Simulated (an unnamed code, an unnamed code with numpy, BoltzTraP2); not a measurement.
# Band extrema and thermoelectric coefficients of K3SeF (invented, antiperovskite type), part 3 of 3

How do electrons and holes move in K3SeF (invented, antiperovskite type)? Find the band edges, their curvature and the transport coefficients against doping.

unnamed code; DFT PBE, scalar-relativistic, plane waves, PAW.

So far, gap on the ground-state mesh (eV): step 2 (a first look on a coarse mesh) 1.70; step 3 (relaxing the structure, k-mesh 4×4×4) 1.90; step 4 (relaxing the structure, k-mesh 6×6×6) 1.90; step 6 (band mesh and path) 1.90; step 7 (effective masses) 1.90.

## (9) The same bands in BoltzTraP2

BoltzTraP2 reads the same dense bands, as an independent check.

This step: DFT PBE, scalar-relativistic, plane waves, PAW; rigid bands, constant relaxation time (BoltzTraP2 26.3.1).

Command:

```console
> btp2 -vv -n 4 interpolate -m 8 -e -0.1 -E 0.1 boltztrap.boltztrap
> btp2 -vv -n 4 integrate interpolation.bt2 250:800:250
```

Numbers of over 12 decimals in the logs are rounded to 6 here.

Output:

```text
[... loader messages cut ...]
INFO    │ successfully loaded a VASP calculation
INFO    │ Fermi energy: 0.054179
INFO    │ Number of independent second-order linear response tensors: 1
INFO    │ Nvalence (before BANDANA) = 50.0
INFO    │ BANDANA output
INFO    │ 19 -0.00986824 0.00366244 True
INFO    │ 20 -0.00986824 0.00392953 True
INFO    │ 21 -0.00908831 0.00426012 True
INFO    │ 22 0.00330743 0.019246 True
INFO    │ 23 0.00330743 0.019246 True
INFO    │ 24 0.00330743 0.019246 True
INFO    │ 25 0.089110 0.187666 True
INFO    │ 26 0.143781 0.187666 True
INFO    │ Nvalence (after BANDANA chops off low and high lying bands) = 12.0
INFO    │ there are 35 irreducible k points in the input
INFO    │ 280 irreducible k points have been requested
INFO    │ 48 unique rotations
INFO    │ 13440 total k points in the sphere
INFO    │ 393 irreducible k points have been generated
INFO    │ the interpolation took 0.0122 s
INFO    │ about to save the results to <dir>
INFO    │ saving the results took 0.0174 s
INFO    │ successfully loaded a BT2 calculation
INFO    │ Fermi energy: 0.054179
INFO    │ sucessfully loaded interpolation.bt2
INFO    │ rebuilding the bands took 0.0869 s
INFO    │ computing the DOS took 0.0422 s
INFO    │ smoothing the DOS took 0.000387 s
INFO    │ Temperatures: [250. 500. 750.]
INFO    │ Fermi level from DFT: 0.054179
INFO    │ Refined Fermi level: 0.054146
INFO    │ Intrinsic chemical potential for each T: [0.05414604 0.05414604 0.05414604]
INFO    │ Chemical potentials: [0.01207002 0.0124651  0.01286018 0.01325526 0.01365034 0.01404542
INFO    │  ...
INFO    │ computing the FD moments took 0.0513 s
INFO    │ trace output file: interpolation.trace
INFO    │ conductivity/seebeck output file: interpolation.condtens
INFO    │ Hall coefficient output file: interpolation.halltens
INFO    │ JSON output file: interpolation.btj
```

Elapsed: 1.9 s, on 4 threads of AMD EPYC 9R45, shared host; peak memory 0.8 GiB.

Resolved: 1.6 or more steps of the interpolation mesh to the thermal or Fermi wavevector, and some 400 points in the thermal shell; interpolated between the rows of .condtens and .halltens to the stated doping; x, y and z agree. Transport, by row:

```
T (K)  doping (cm^-3, + holes)  mu - E_VBM (eV)  S x (uV/K)  sigma/tau x (1/(Ω m s))  kappa_e/tau x (W/(m K s))  R_H xyz, B along z (cm³/C)  resolved by the mesh
  250                 -1.00e21              2.5       -16.5                  3.97e19                    2.28e14                    -0.00593                   yes
  250                 -3.00e20            2.197       -28.6                  1.42e19                    8.53e13                     -0.0212                    no
  250                 -1.00e20            2.042       -60.2                  5.24e18                    2.95e13                     -0.0624                    no
  250                 -3.00e19            1.958      -124.2                  1.64e18                    8.06e12                        -0.2                    no
  250                 -1.00e19            1.917      -205.9                  5.45e17                    2.54e12                      -0.598                    no
  250                 -1.00e18            1.859      -397.2                  5.44e16                    2.44e11                       -5.96                    no
  250                  1.00e18           0.1224       712.4                  1.59e16                    7.70e10                        2.68                   yes
  250                  1.00e19           0.0726       514.3                  1.59e17                    7.72e11                       0.265                   yes
  250                  3.00e19           0.0484       420.4                  4.76e17                    2.32e12                      0.0867                   yes
  250                  1.00e20           0.0207       319.2                  1.59e18                    7.74e12                      0.0243                   yes
  250                  3.00e20          -0.0077       231.9                  4.74e18                    2.30e13                     0.00666                   yes
  250                  1.00e21           -0.047       147.4                  1.53e19                    7.16e13                     0.00112                   yes
  500                 -1.00e21            2.497       -31.1                  3.88e19                    4.67e14                    -0.00612                   yes
  500                 -3.00e20            2.191       -55.3                  1.40e19                    1.62e14                     -0.0211                   yes
  500                 -1.00e20            2.032      -107.9                  5.14e18                    5.28e13                     -0.0626                   yes
  500                 -3.00e19            1.935      -193.1                  1.59e18                    1.47e13                      -0.205                   yes
  500                 -1.00e19            1.874      -282.7                  5.35e17                    4.73e12                       -0.61                   yes
  500                 -1.00e18            1.769      -478.8                  5.36e16                    4.64e11                       -6.08                   yes
  500                  1.00e18           0.2951       792.8                  1.41e16                    8.77e10                        1.39                   yes
  500                  1.00e19           0.1958       594.4                  1.41e17                    8.78e11                       0.138                   yes
  500                  3.00e19           0.1482       499.9                  4.22e17                    2.63e12                      0.0457                   yes
  500                  1.00e20           0.0953       396.5                  1.40e18                    8.74e12                      0.0133                   yes
  500                  3.00e20           0.0452       302.8                  4.17e18                    2.59e13                     0.00413                   yes
  500                  1.00e21          -0.0161       201.5                  1.35e19                    8.32e13                       0.001                   yes
  750                 -1.00e21            2.491       -47.2                  3.86e19                    6.96e14                    -0.00617                   yes
  750                 -3.00e20             2.18       -82.6                  1.38e19                    2.28e14                      -0.021                   yes
  750                 -1.00e20            2.014        -147                  5.00e18                    7.33e13                     -0.0628                   yes
  750                 -3.00e19            1.899      -239.2                  1.54e18                    2.10e13                      -0.207                   yes
  750                 -1.00e19            1.817      -330.6                  5.19e17                    6.85e12                      -0.619                   yes
  750                 -1.00e18            1.663      -527.6                  5.21e16                    6.77e11                       -6.18                   yes
  750                  1.00e18           0.4838       820.4                  1.21e16                    8.00e10                        1.22                   yes
  750                  1.00e19           0.3348         622                  1.21e17                    8.01e11                       0.122                   yes
  750                  3.00e19           0.2636       527.3                  3.63e17                    2.40e12                      0.0405                   yes
  750                  1.00e20            0.185       423.5                  1.21e18                    7.98e12                       0.012                   yes
  750                  3.00e20           0.1116       328.7                  3.59e18                    2.38e13                     0.00392                   yes
  750                  1.00e21           0.0254       224.2                  1.16e19                    7.77e13                     0.00111                   yes
```

## (10) Transport again, with the gap or the interpolation changed

Another number of star functions tests whether the interpolation has settled.

This step: DFT PBE, scalar-relativistic, plane waves, PAW (unnamed code with numpy post-processing).

Numbers from this step:

| Quantity | Value |
| --- | --- |
| hole density-of-states mass at 300 K | 6.3 m_e, all valleys |
| electron density-of-states mass at 300 K | 0.549 m_e, all valleys; rough where light |

Mean of the diagonal. Seebeck coefficient against n-type doping:

```csv
n-type doping (cm^-3),300 K (μV/K),600 K (μV/K),900 K (μV/K)
1.0e17,-614,-700,-750
1.0e18,-417,-502,-552
3.0e18,-323,-408,-458
1.0e19,-224,-306,-355
3.0e19,-,-216,-263
1.0e20,-,-126,-168
3.0e20,-32.9,-66.6,-98.4
1.0e21,-18.4,-37.5,-56.1
```

Mean of the diagonal. Table of Seebeck coefficient by p-type doping:

```
p-type doping (cm^-3)  300 K (μV/K)  600 K (μV/K)  900 K (μV/K)
               1.0e17           940          1005          1026
               1.0e18           742           806           831
               3.0e18           647           712           736
               1.0e19           543           608           632
               3.0e19           449           514           538
               1.0e20           347           410           434
               3.0e20           256           315           339
               1.0e21           162           212           234
```

Settings: bands on 8×8×8 points, 70 star functions (1 a point), sums on 33×33×33; no shift of the gap.

For p-type 1e18 cm⁻³ at 900 K the Seebeck coefficient goes from 831 to 831 µV/K.

## (11) Results

| Property | Result |
| --- | --- |
| gap | 1.901 eV, direct |
| valence-band maximum | Γ |
| conduction-band minimum | Γ |
| electron masses (mₑ) | 0.498, 0.498, 0.498 |
| hole masses along [100], from the top branch down (mₑ) | 5.46, 5.46, 0.471 |
| hole masses along [111], from the top branch down (mₑ) | 1.46, 1.46, 0.897 |
| Seebeck coefficient at 300 K, n-type 1e19 cm⁻³ (x, y, z) | -223, -223, -223 µV/K |
| Seebeck coefficient at 300 K, p-type 1e19 cm⁻³ (x, y, z) | 542, 542, 542 µV/K |

K3SeF (invented, antiperovskite type) has a direct gap of 1.90 eV at this level, from Γ to Γ, with conductivity masses of 0.50 mₑ (from the curvature) for electrons and 1.8 mₑ (thermal average) for holes. The conduction valley is nearly isotropic. The valence top is 3-fold degenerate, so holes have several branches whose masses depend on direction. Spin–orbit coupling, left out here, would split a branch off, which lowers the hole density of states and the p-type Seebeck coefficient. At 1e20 cm⁻³ and 300 K the power factor over τ is larger for holes, by a factor of 7.2; equal relaxation times are assumed, which favours heavy bands. Between 1e17 and 1e18 cm⁻³ the Seebeck coefficient of holes falls by 198 µV/K, the (k/e) ln 10 = 198 µV/K a decade of a non-degenerate gas. Semilocal functionals usually give gaps that are too small, and light masses that are too light along with them. Spin–orbit coupling is left out, which can shift and split bands of the heavier elements. The structure was built on a prototype and is not known to exist; its stability against other structures was not tested. A zone-centre mode is imaginary: this structure is unstable and would distort. Heavy hole masses rest on level differences of a few meV, which the changing plane-wave count disturbs at this cutoff; they can be off by a quarter.

[Launcher and loader lines and one remark on files are left out of these logs.]

[Logs are printed without paths, hosts, clocks, repeated set-up lines and the standing remarks that a program may print on its own settings, such as how far it seeks lower states.]

[Hosts, paths, dates, database ids (printed as entryN), source tags and the programs' standing remarks are cut or masked in the printed files.]
